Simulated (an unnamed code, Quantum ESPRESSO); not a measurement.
# 1T-CaBr2, 1 layer: biaxial strain by an ASE script, part 2 of 2

Aim: band edges, gap and stiffness of 1T-CaBr2, 1 layer under biaxial strain.

Quantum ESPRESSO 7.5; plane-wave DFT, PBE, GBRV ultrasoft pseudopotentials; geometry by the unnamed code with PAW datasets.

So far: Starting point; Geometry from the unnamed code.

### 3. The script

Under ESM bc1 levels count from the vacuum, or from the mean of the two vacuum levels where the sheet has a dipole, so band edges at unlike strains can be compared.

Level of this step: plane-wave DFT, PBE, GBRV ultrasoft pseudopotentials (Quantum ESPRESSO 7.5).

The input, run.py:

```python
import json
import numpy as np
from ase import Atoms
from ase.calculators.espresso import Espresso, EspressoProfile

profile = EspressoProfile(command='mpirun -n 4 pw.x -nk 4', pseudo_dir='../pseudo')
pseudopotentials = {'Br': 'br_pbe_v1.4.uspp.F.UPF', 'Ca': 'ca_pbe_v1.uspp.F.UPF'}
system = {'ecutwfc': 40, 'ecutrho': 200, 'occupations': 'smearing', 'smearing': 'fd', 'degauss': 0.002}


def calculator(name, kpts, **extra):
    data = dict(control=dict(tprnfor=True, verbosity='high', disk_io='none'),
                system=system | extra,
                electrons=dict(conv_thr=1e-09, mixing_beta=0.4, mixing_mode='plain',
                               electron_maxstep=100))
    return Espresso(profile=profile, directory=name, pseudopotentials=pseudopotentials, kpts=kpts, input_data=data)


def centre(atoms):
    z = atoms.positions[:, 2]
    atoms.positions[:, 2] -= (z.max() + z.min()) / 2  # ESM wants the slab about z = 0
    return atoms

sheet = Atoms(
    ['Br', 'Ca', 'Br'],
    scaled_positions=[
        [0.6666666667, 0.3333333333, 0.4131915715],
        [0.0000000000, 0.0000000000, 0.5000000394],
        [0.3333333333, 0.6666666667, 0.5868083891]],
    cell=[
        [4.277260359460, 0.000000000000, 0.000000000000],
        [-2.138630179730, 3.704216129892, 0.000000000000],
        [0.000000000000, 0.000000000000, 18.023925043200]],
    pbc=True)

rows = []
for strain in [-0.03, -0.015, 0.0, 0.015, 0.03]:
    atoms = sheet.copy()
    atoms.set_cell(sheet.cell.array * [[1 + strain], [1 + strain], [1]], scale_atoms=True)
    atoms = centre(atoms)
    atoms.calc = calculator(f's{strain:+.3f}', (12, 12, 1), assume_isolated='esm', esm_bc='bc1', nbnd=16)
    energy = atoms.get_potential_energy()
    levels = np.array([atoms.calc.get_eigenvalues(kpt=i) for i in range(len(atoms.calc.get_ibz_k_points()))])
    top, bottom = levels[:, 11].max(), levels[:, 12].min()
    direct = (levels[:, 12] - levels[:, 11]).min()
    rows.append([strain, energy, top, bottom, direct])
    print(f'strain {strain:+.3f}: E = {energy:.5f} eV, valence top {top:.3f}, conduction bottom {bottom:.3f}, '
          f'gap {bottom - top:.3f}, least direct gap {direct:.3f} eV')

x, energy, top, bottom, direct = np.array(rows).T
area = np.linalg.norm(np.cross(*sheet.cell[:2]))
stiffness = np.polyfit(x, energy, 2)[0] / area * 16.0218  # C11 + C12, heights clamped
print(f'valence and conduction edges move by {np.polyfit(x, top, 1)[0]:.2f} and {np.polyfit(x, bottom, 1)[0]:.2f} eV per unit biaxial strain')
print(f'C11 + C12 with clamped heights: {stiffness:.1f} N/m')
json.dump(dict(rows=rows, stiffness=stiffness), open('result.json', 'w'))
```

On the command line:

```bash
$ OMP_NUM_THREADS=1 python run.py
```

The program printed:

```text
strain -0.030: E = -2300.33628 eV, valence top -7.546, conduction bottom -2.605, gap 4.941, least direct gap 5.365 eV
strain -0.015: E = -2300.36940 eV, valence top -7.584, conduction bottom -2.594, gap 4.990, least direct gap 5.339 eV
strain +0.000: E = -2300.38098 eV, valence top -7.615, conduction bottom -2.589, gap 5.026, least direct gap 5.280 eV
strain +0.015: E = -2300.37320 eV, valence top -7.602, conduction bottom -2.590, gap 5.013, least direct gap 5.191 eV
strain +0.030: E = -2300.34805 eV, valence top -7.583, conduction bottom -2.596, gap 4.988, least direct gap 5.101 eV
valence and conduction edges move by -0.61 and 0.16 eV per unit biaxial strain
C11 + C12 with clamped heights: 43.6 N/m
```

Hardware: 4 MPI ranks of Arm Neoverse V2, shared host.

The input that ASE wrote for the first run, and its log:

```
&CONTROL
   verbosity        = 'high'
   tprnfor          = .true.
   disk_io          = 'none'
   pseudo_dir       = '../pseudo'
/
&SYSTEM
   nbnd             = 16
   ecutwfc          = 40
   ecutrho          = 200
   occupations      = 'smearing'
   degauss          = 0.002
   smearing         = 'fd'
   assume_isolated  = 'esm'
   esm_bc           = 'bc1'
   ntyp             = 2
   nat              = 3
   ibrav            = 0
/
&ELECTRONS
   electron_maxstep = 100
   conv_thr         = 1e-09
   mixing_mode      = 'plain'
   mixing_beta      = 0.4
/
&IONS
/
&CELL
/
&FCP
/
&RISM
/
ATOMIC_SPECIES
Br 79.904 br_pbe_v1.4.uspp.F.UPF
Ca 40.078 ca_pbe_v1.uspp.F.UPF

K_POINTS automatic
12 12 1  0 0 0

CELL_PARAMETERS angstrom
4.14894254867620 0.00000000000000 0.00000000000000
-2.07447127433810 3.59308964599524 0.00000000000000
0.00000000000000 0.00000000000000 18.02392504320000

ATOMIC_POSITIONS angstrom
Br 2.0744712745 1.1976965485 -1.5646282533  
Ca 0.0000000000 0.0000000000 0.0000010652  
Br -0.0000000002 2.3953930974 1.5646282533
```

```text
Program PWSCF v.7.5 starts
[citation notice left out]

     Parallel version (MPI & OpenMP), running on       4 processor cores
     Number of MPI processes:                 4
     Threads/MPI process:                     1

     MPI processes distributed on     1 nodes
[... 1 line left out ...]

Warning: card &CELL ignored
Warning: card &FCP ignored
Warning: card &RISM ignored

     Current dimensions of program PWSCF are:
     Max number of different atomic species (ntypx) = 10
     Max number of k-points (npk) =  40000
     Max angular momentum in pseudopotentials (lmaxx) =  4
     Message from routine setup:
     using ibrav=0 with symmetry is DISCOURAGED, use correct ibrav instead

     K-points division:     npool     =       4
     Subspace diagonalization in iterative solution of the eigenvalue problem:
     a serial algorithm will be used

     G-vector sticks info
     --------------------
     sticks:   dense  smooth     PW     G-vecs:    dense   smooth      PW
     Sum         847     673    199                86703    61949    9969

     Using Slab Decomposition

     bravais-lattice index     =            0
     lattice parameter (alat)  =       7.8404  a.u.
     unit-cell volume          =    1813.2240 (a.u.)^3
     number of atoms/cell      =            3
     number of atomic types    =            2
     number of electrons       =        24.00
     number of Kohn-Sham states=           16
     kinetic-energy cutoff     =      40.0000  Ry
     charge density cutoff     =     200.0000  Ry
     scf convergence threshold =      1.0E-09
     mixing beta               =       0.4000
     number of iterations used =            8  plain     mixing
     Exchange-correlation= SLA  PW   PBE  PBE
                           (   1   4   3   4   0   0   0)

     Effective Screening Medium Method
     =================================
     Boundary Conditions: Vacuum-Slab-Vacuum
     total charge in unit cell        =   0.0000
     grid points for fit at edges     =        4

[... 10 lines left out ...]
     PseudoPot. # 1 for Br read from file:
     ../pseudo/br_pbe_v1.4.uspp.F.UPF
     Pseudo is Ultrasoft + core correction, Zval =  7.0
     Generated by new atomic code, or converted to UPF format
     Using radial grid of  879 points,  6 beta functions with:
                l(1) =   0
                l(2) =   0
                l(3) =   1
                l(4) =   1
                l(5) =   2
                l(6) =   2
     Q(r) pseudized with  8 coefficients,  rinner =    1.100   1.100   1.100
                                                       1.100   1.100

     PseudoPot. # 2 for Ca read from file:
     ../pseudo/ca_pbe_v1.uspp.F.UPF
     Pseudo is Ultrasoft + core correction, Zval = 10.0
     Generated by new atomic code, or converted to UPF format
     Using radial grid of  845 points,  6 beta functions with:
                l(1) =   0
[... 641 lines left out ...]

     End of self-consistent calculation

          k = 0.0000 0.0000 0.0000 (  7683 PWs)   bands (ev):

   -46.0922 -27.1653 -27.0898 -27.0898 -20.4654 -20.0915  -9.3913  -8.3044
    -8.3044  -7.7934  -7.5464  -7.5464  -2.0896  -1.7537  -1.7537  -1.3923

     occupation numbers
     1.0000   1.0000   1.0000   1.0000   1.0000   1.0000   1.0000   1.0000
     1.0000   1.0000   1.0000   1.0000   0.0000   0.0000   0.0000   0.0000

[... 108 lines left out ...]

     the Fermi energy is    -5.5180 ev

!    total energy              =    -169.07161267 Ry
     estimated scf accuracy    <          1.4E-10 Ry
     smearing contrib. (-TS)   =       0.00000000 Ry
     internal energy E=F+TS    =    -169.07161267 Ry

     The total energy is F=E-TS. E is the sum of the following terms:
     one-electron contribution =     350.83652782 Ry
     hartree contribution      =    -176.79368481 Ry
     xc contribution           =     -64.31936875 Ry
     ewald contribution        =    -278.79508694 Ry

     convergence has been achieved in  30 iterations

     negative rho (up, down):  3.891E-05 0.000E+00

     Forces acting on atoms (cartesian axes, Ry/au):

     atom    1 type  1   force =     0.00000000   -0.00000000   -0.01049795
     atom    2 type  2   force =     0.00000000   -0.00000000    0.00000000
     atom    3 type  1   force =     0.00000000    0.00000000    0.01049795
     The non-local contrib.  to forces
     atom    1 type  1   force =    -0.00000000    0.00000000    0.01046696
     atom    2 type  2   force =     0.00000000   -0.00000000    0.00000000
     atom    3 type  1   force =     0.00000000   -0.00000000   -0.01046696
     The ionic contribution  to forces
     atom    1 type  1   force =    -0.00000000    0.00000000  -25.35178798
     atom    2 type  2   force =    -0.00000000   -0.00000000    0.00000831
     atom    3 type  1   force =     0.00000000   -0.00000000   25.35177967
     The local contribution  to forces
     atom    1 type  1   force =    -0.00000000    0.00000000   25.34461753
     atom    2 type  2   force =     0.00000000    0.00000000   -0.00011498
     atom    3 type  1   force =     0.00000000   -0.00000000  -25.34461752
     The core correction contribution to forces
     atom    1 type  1   force =     0.00000000   -0.00000000   -0.01382372
     atom    2 type  2   force =     0.00000000    0.00000000    0.00000084
     atom    3 type  1   force =    -0.00000000    0.00000000    0.01382372
     The Hubbard contrib.    to forces
     atom    1 type  1   force =     0.00000000    0.00000000    0.00000000
     atom    2 type  2   force =     0.00000000    0.00000000    0.00000000
     atom    3 type  1   force =     0.00000000    0.00000000    0.00000000
     The SCF correction term to forces
     atom    1 type  1   force =    -0.00000000    0.00000000    0.00002511
     atom    2 type  2   force =     0.00000000   -0.00000000   -0.00000000
     atom    3 type  1   force =     0.00000000   -0.00000000   -0.00002511

     Total force =     0.014846     Total SCF correction =     0.000036
     Message from routine punch:
     Nothing written, as per user request (disk_io='none')

[... 1 line left out ...]

[... 1 line left out ...]

[... 1 line left out ...]

[... 3 lines left out ...]

[... 1 line left out ...]

[... 2 lines left out ...]

[... 1 line left out ...]

[... 1 line left out ...]

=------------------------------------------------------------------------------=
   JOB DONE.
=------------------------------------------------------------------------------=
```

Numbers from this step:

* biaxial stiffness: 43.63 N/m

The band edge from the vacuum level by biaxial strain:

```
biaxial strain (%)  valence top (eV)  conduction bottom (eV)
             -3.00             -7.55                   -2.61
             -1.50             -7.58                   -2.59
              0.00             -7.62                   -2.59
              1.50             -7.60                   -2.59
              3.00             -7.58                   -2.60
```

Gap against biaxial strain:

```
biaxial strain (%)  on the mesh (eV)  least direct (eV)
             -3.00              4.94               5.37
             -1.50              4.99               5.34
              0.00              5.03               5.28
              1.50              5.01               5.19
              3.00              4.99               5.10
```

Energy over the lowest against biaxial strain:

```
biaxial strain (%)  energy over the lowest (meV)
             -3.00                          44.7
             -1.50                          11.6
              0.00                             0
              1.50                          7.78
              3.00                          32.9
```

### 4. The script: RPBE, GBRV ultrasoft

Level of this step: plane-wave DFT, RPBE, GBRV ultrasoft pseudopotentials made under PBE (Quantum ESPRESSO 7.5). input_dft overrides the functional of the files.

run.py, as its differences from the input of step 3:

```diff
@@ -7,3 +7,3 @@
 pseudopotentials = {'Br': 'br_pbe_v1.4.uspp.F.UPF', 'Ca': 'ca_pbe_v1.uspp.F.UPF'}
-system = {'ecutwfc': 40, 'ecutrho': 200, 'occupations': 'smearing', 'smearing': 'fd', 'degauss': 0.002}
+system = {'ecutwfc': 40, 'ecutrho': 200, 'input_dft': 'rpbe', 'occupations': 'smearing', 'smearing': 'fd', 'degauss': 0.002}
```

On the command line:

```bash
$ OMP_NUM_THREADS=1 python run.py
```

The program printed:

```text
strain -0.030: E = -2302.83178 eV, valence top -7.491, conduction bottom -2.417, gap 5.074, least direct gap 5.484 eV
strain -0.015: E = -2302.89470 eV, valence top -7.529, conduction bottom -2.406, gap 5.123, least direct gap 5.458 eV
strain +0.000: E = -2302.93498 eV, valence top -7.559, conduction bottom -2.401, gap 5.157, least direct gap 5.424 eV
strain +0.015: E = -2302.95482 eV, valence top -7.543, conduction bottom -2.404, gap 5.139, least direct gap 5.381 eV
strain +0.030: E = -2302.95624 eV, valence top -7.524, conduction bottom -2.413, gap 5.112, least direct gap 5.293 eV
valence and conduction edges move by -0.54 and 0.07 eV per unit biaxial strain
C11 + C12 with clamped heights: 46.1 N/m
```

Read from the output:

| Property | Result |
| --- | --- |
| biaxial stiffness | 46.05 N/m |

Table of band edge from the vacuum level by biaxial strain:

```
biaxial strain (%)  valence top (eV)  conduction bottom (eV)
             -3.00             -7.49                   -2.42
             -1.50             -7.53                   -2.41
              0.00             -7.56                   -2.40
              1.50             -7.54                   -2.40
              3.00             -7.52                   -2.41
```

The gap by biaxial strain:

```
biaxial strain (%)  on the mesh (eV)  least direct (eV)
             -3.00              5.07               5.48
             -1.50              5.12               5.46
              0.00              5.16               5.42
              1.50              5.14               5.38
              3.00              5.11               5.29
```

Table of energy over the lowest by biaxial strain:

```
biaxial strain (%)  energy over the lowest (meV)
             -3.00                           124
             -1.50                          61.5
              0.00                          21.3
              1.50                          1.42
              3.00                             0
```

### 5. The script, with pools = 64

Another try, with an input changed as a hurried user might.

Level of this step: plane-wave DFT, PBE, GBRV ultrasoft pseudopotentials (Quantum ESPRESSO 7.5).

run.py, as its differences from the input of step 3:

```diff
@@ -5,3 +5,3 @@
 
-profile = EspressoProfile(command='mpirun -n 4 pw.x -nk 4', pseudo_dir='../pseudo')
+profile = EspressoProfile(command='mpirun -n 4 pw.x -nk 64', pseudo_dir='../pseudo')
 pseudopotentials = {'Br': 'br_pbe_v1.4.uspp.F.UPF', 'Ca': 'ca_pbe_v1.uspp.F.UPF'}
@@ -14,3 +14,3 @@
                 electrons=dict(conv_thr=1e-09, mixing_beta=0.4, mixing_mode='plain',
-                               electron_maxstep=100))
+                               electron_maxstep=60))
     return Espresso(profile=profile, directory=name, pseudopotentials=pseudopotentials, kpts=kpts, input_data=data)
@@ -36,3 +36,3 @@
 rows = []
-for strain in [-0.03, -0.015, 0.0, 0.015, 0.03]:
+for strain in [-0.03, -0.015, 0.0]:
     atoms = sheet.copy()
```

On the command line:

```bash
$ OMP_NUM_THREADS=1 python run.py
```

The program printed:

```text
subprocess.CalledProcessError: the calculator's command failed
```

Hardware: 4 MPI ranks.

The input that ASE wrote for the run that failed, and its log:

```
&CONTROL
   verbosity        = 'high'
   tprnfor          = .true.
   disk_io          = 'none'
   pseudo_dir       = '../pseudo'
/
&SYSTEM
   nbnd             = 16
   ecutwfc          = 40
   ecutrho          = 200
   occupations      = 'smearing'
   degauss          = 0.002
   smearing         = 'fd'
   assume_isolated  = 'esm'
   esm_bc           = 'bc1'
   ntyp             = 2
   nat              = 3
   ibrav            = 0
/
&ELECTRONS
   electron_maxstep = 60
   conv_thr         = 1e-09
   mixing_mode      = 'plain'
   mixing_beta      = 0.4
/
&IONS
/
&CELL
/
&FCP
/
&RISM
/
ATOMIC_SPECIES
Br 79.904 br_pbe_v1.4.uspp.F.UPF
Ca 40.078 ca_pbe_v1.uspp.F.UPF

K_POINTS automatic
12 12 1  0 0 0

CELL_PARAMETERS angstrom
4.14894254867620 0.00000000000000 0.00000000000000
-2.07447127433810 3.59308964599524 0.00000000000000
0.00000000000000 0.00000000000000 18.02392504320000

ATOMIC_POSITIONS angstrom
Br 2.0744712745 1.1976965485 -1.5646282533  
Ca 0.0000000000 0.0000000000 0.0000010652  
Br -0.0000000002 2.3953930974 1.5646282533
```

```text
Program PWSCF v.7.5 starts
[citation notice left out]

     Parallel version (MPI & OpenMP), running on       4 processor cores
     Number of MPI processes:                 4
     Threads/MPI process:                     1

     MPI processes distributed on     1 nodes
[... 1 line left out ...]

Warning: card &CELL ignored
Warning: card &FCP ignored
Warning: card &RISM ignored

     Current dimensions of program PWSCF are:
     Max number of different atomic species (ntypx) = 10
     Max number of k-points (npk) =  40000
     Max angular momentum in pseudopotentials (lmaxx) =  4
     Message from routine setup:
     using ibrav=0 with symmetry is DISCOURAGED, use correct ibrav instead

 %%%%%%%%%%%%%%%%%%%%%%%%%%%%%%%%%%%%%%%%%%%%%%%%%%%%%%%%%%%%%%%%%%%%%%%%%%%%%%
     Error in routine mp_start_pools (1):
     invalid number of pools, out of range
 %%%%%%%%%%%%%%%%%%%%%%%%%%%%%%%%%%%%%%%%%%%%%%%%%%%%%%%%%%%%%%%%%%%%%%%%%%%%%%

     stopping ...
```

The input was rejected at the start.

The fault put into the input: more pools than k-points or ranks (pools = 64).

The number of pools must divide the number of ranks; pools beyond the number of k-points stand idle.

### 6. Worked from the printed numbers

Under equal strain ε in the plane, E = A (C11 + C12) ε². From the points at ±1.5 %: d²E/dε² = (11.58 + 7.78 − 2 × 0.00) meV / 0.015² = 86 eV, and 86/(2 × 15.844 Å²) × 16.02 = 44 N/m.

### 7. What came out

| Property | Result |
| --- | --- |
| C11 + C12, heights clamped, PBE, GBRV ultrasoft | 44 N/m |
| gap on the mesh at zero strain, PBE, GBRV ultrasoft | 5.03 eV |
| valence top below the vacuum at zero strain, PBE, GBRV ultrasoft | 7.62 eV |
| shift of the conduction bottom per unit biaxial strain, PBE, GBRV ultrasoft | 0.2 eV |
| C11 + C12, heights clamped, RPBE, GBRV ultrasoft (made under PBE) | 46 N/m |
| gap on the mesh at zero strain, RPBE, GBRV ultrasoft (made under PBE) | 5.16 eV |
| valence top below the vacuum at zero strain, RPBE, GBRV ultrasoft (made under PBE) | 7.56 eV |
| shift of the conduction bottom per unit biaxial strain, RPBE, GBRV ultrasoft (made under PBE) | 0.1 eV |

What this shows: The sheet's biaxial stiffness comes to 44 N/m and its gap at zero strain to 5.03 eV (PBE, GBRV ultrasoft). From −3 % to +3 % the gap on the mesh goes from 4.94 to 4.99 eV, through a peak of 5.03 eV; it is indirect at every strain. The valence top bends along the series, so the script's straight-line slope describes it poorly. Heights are clamped under strain, which makes a sheet with several atomic planes too stiff. Zero strain is the PBE cell; under RPBE the energy is lowest near +2.3 %, so its stiffness is taken away from its own minimum. In a sheet with a wide gap the lowest empty state can be a nearly free one in the vacuum, which hardly feels the strain. Semilocal gaps are too small. Spin-orbit coupling is left out; depending on the atoms that carry the levels of interest, it can split and shift them by tens to hundreds of meV.

[Logs are printed without paths, hosts, clocks, repeated set-up lines and the standing remarks that a program may print on its own settings, such as how far it seeks lower states.]

[Hosts, paths, dates, database ids (printed as entryN), source tags and the programs' standing remarks are cut or masked in the printed files.]

[Maps of the electrostatic potential energy from the unnamed code leave out the sawtooth potential of an applied field or a dipole correction, so their vacuum need not be flat; planar profiles and work functions include it.]
